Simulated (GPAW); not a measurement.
**Work function of arsenene monolayer at several levels**

The cell holds 2 atoms: 2 As. Its edges and angles: a = 3.608 Å, b = 3.608 Å, c = 19.395 Å, α = 90.0°, β = 90.0°, γ = 120.0°. Vacuum lies along c.

```
method                                                                           : GPAW, PAW setups; slab in vacuum (and 2 further levels or steps)
program                                                                          : GPAW 26.7.0
settings of one run                                                              : mode pw, cutoff 400 eV, PBE, k mesh (9, 9), fermi-dirac smearing, smearing width 0.05 eV, nbands 160, dipole on, probe 6.8 Å, vac 9 Å
cost                                                                             : 10 runs, 93 s in all on 1 thread of Arm Neoverse V2, shared host (the runs of this entry)
notes                                                                            : Work functions of a gapped slab move with the place of the Fermi level in the gap; over the runs without a planted fault the highest filled level on the mesh lies 5.27 (lcao) to 5.70 eV (vdW-DF2) under the upper vacuum level. The layer’s cell and atoms come from the relaxation; spin-orbit coupling and temperature are left out.
work function, both faces (Fermi level placed in the gap by the smearing)        : 4.59 eV
ionisation energy from the upper face (highest filled level on the mesh)         : 5.37 eV
electron affinity from the upper face (lowest empty Kohn-Sham level on the mesh) : 3.75 eV
dipole along the normal                                                          : 2.2e-5 e Å, near the numerical noise
```

With plane waves and PBE the ionisation energy from the upper face is 5.37 eV and the Kohn-Sham electron affinity 3.75 eV. The levels nearest the Fermi level on the mesh lie 1.63 eV apart, so the slab is gapped there: the smearing puts the Fermi level inside the gap, and from either face the ionisation energy is the work function plus 0.79 eV. Both are Kohn-Sham levels on the mesh, and semilocal gaps are too small, so the affinity tends to come out too large and the ionisation energy too small.

### Work function of 1T-PtSTe monolayer at several levels

The cell holds 3 atoms: 1 Te, 1 Pt and 1 S. Its edges and angles: a = 3.808 Å, b = 3.808 Å, c = 20.619 Å, α = 90.0°, β = 90.0°, γ = 120.0°. Vacuum lies along c.

```
method                                                                              : GPAW, PAW setups; slab in vacuum (and 2 further levels or steps)
program                                                                             : GPAW 26.7.0
settings of one run                                                                 : mode pw, cutoff 400 eV, PBE, k mesh (9, 9), fermi-dirac smearing, smearing width 0.05 eV, nbands 160, dipole on, probe 6.8 Å, vac 9 Å
cost                                                                                : 10 runs, 15 min in all on 1 thread of Arm Neoverse V2, shared host (the runs of this entry)
notes                                                                               : The levels nearest the Fermi level on the mesh lie 0.904 eV apart, so the slab is gapped there: the smearing puts the Fermi level inside the gap, and from either face the ionisation energy is the work function plus 0.49 eV. Both are Kohn-Sham levels on the mesh, and semilocal gaps are too small, so the affinity tends to come out too large and the ionisation energy too small. Work functions of a gapped slab move with the place of the Fermi level in the gap; over the runs without a planted fault the highest filled level on the mesh lies 6.20 (revPBE) to 6.75 eV (vdW-DF2) under the upper vacuum level. The relaxation of atoms and cell ran in a fully periodic cell without the dipole layer, so the atoms of this polar layer felt a small spurious field. The layer’s cell and atoms come from the relaxation; spin-orbit coupling and temperature are left out.
work function, upper and lower face (Fermi level placed in the gap by the smearing) : 5.801 and 4.306 eV
ionisation energy from the upper face (highest filled level on the mesh)            : 6.29 eV
electron affinity from the upper face (lowest empty Kohn-Sham level on the mesh)    : 5.38 eV
dipole along the normal                                                             : -0.104 e Å
```

With plane waves and PBE the ionisation energy from the upper face is 6.29 eV and the Kohn-Sham electron affinity 5.38 eV. The two faces differ by 1.5 eV, the step that the slab's dipole makes (e p/(ε0 A) gives 1.5 eV), so the dipole layer is needed.

[Logs are printed without paths, hosts, clocks, repeated set-up lines and the standing remarks that a program may print on its own settings, such as how far it seeks lower states.]

[Hosts, paths, dates, database ids (printed as entryN), source tags and the programs' standing remarks are cut or masked in the printed files.]
